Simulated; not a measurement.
**5-layer 1T-PtSSe (AA) in a perpendicular field**

The cell holds 15 atoms: 5 Se, 5 Pt and 5 S. Cell: a = 3.666 Å, b = 3.666 Å, c = 39.551 Å, α = 90.0°, β = 90.0°, γ = 120.0°. Regions: layer 1: 1T-PtSSe, 3 atoms (1 Se, 1 Pt and 1 S); layer 2: 1T-PtSSe, 3 atoms (1 Se, 1 Pt and 1 S); layer 3: 1T-PtSSe, 3 atoms (1 Se, 1 Pt and 1 S); layer 4: 1T-PtSSe, 3 atoms (1 Se, 1 Pt and 1 S); layer 5: 1T-PtSSe, 3 atoms (1 Se, 1 Pt and 1 S). Vacuum lies along c.

| Quantity | Value |
| --- | --- |
| method | plane-wave DFT, PBE-D3(BJ), built-in PAW (and 1 further level or step) |
| program | unnamed code |
| settings of one run | cutoff 420 eV, 18×18×1 k-mesh, Fermi-Dirac occupations, smearing width 0.02585 eV, 5 layers, stack 5-layer 1T-PtSSe (AA), PAW set soft 2 |
| cost | 6 runs, 35 min in all on 4 threads of Arm Neoverse V1, shared host (the runs of this entry) |
| notes | The program’s warnings: xc potential rough in thin density. There is no gap over 0.03 eV, with or without the field. The main runs have no spin polarisation; a magnetic state could lie lower and would change these results. Spin-orbit coupling is left out, which matters for the bands of elements this heavy. |
| gap without field | none |
| work function, upper face | 5.65 eV |
| step between the vacuum levels | 1.31 eV |
| equivalent conductor thickness, atoms held | 23.5 Å |

The induced dipole equals that of a perfect conductor 23.49 Å thick, while the outer atoms lie 21.55 Å apart. The two faces differ: the vacuum level above lies 1.31 eV higher than the one below.

[Hosts, paths, dates, database ids (printed as entryN), source tags and the programs' standing remarks are cut or masked in the printed files.]

[Maps of the electrostatic potential energy from the program leave out the sawtooth potential of an applied field or a dipole correction, so their vacuum need not be flat; planar profiles and work functions include it.]
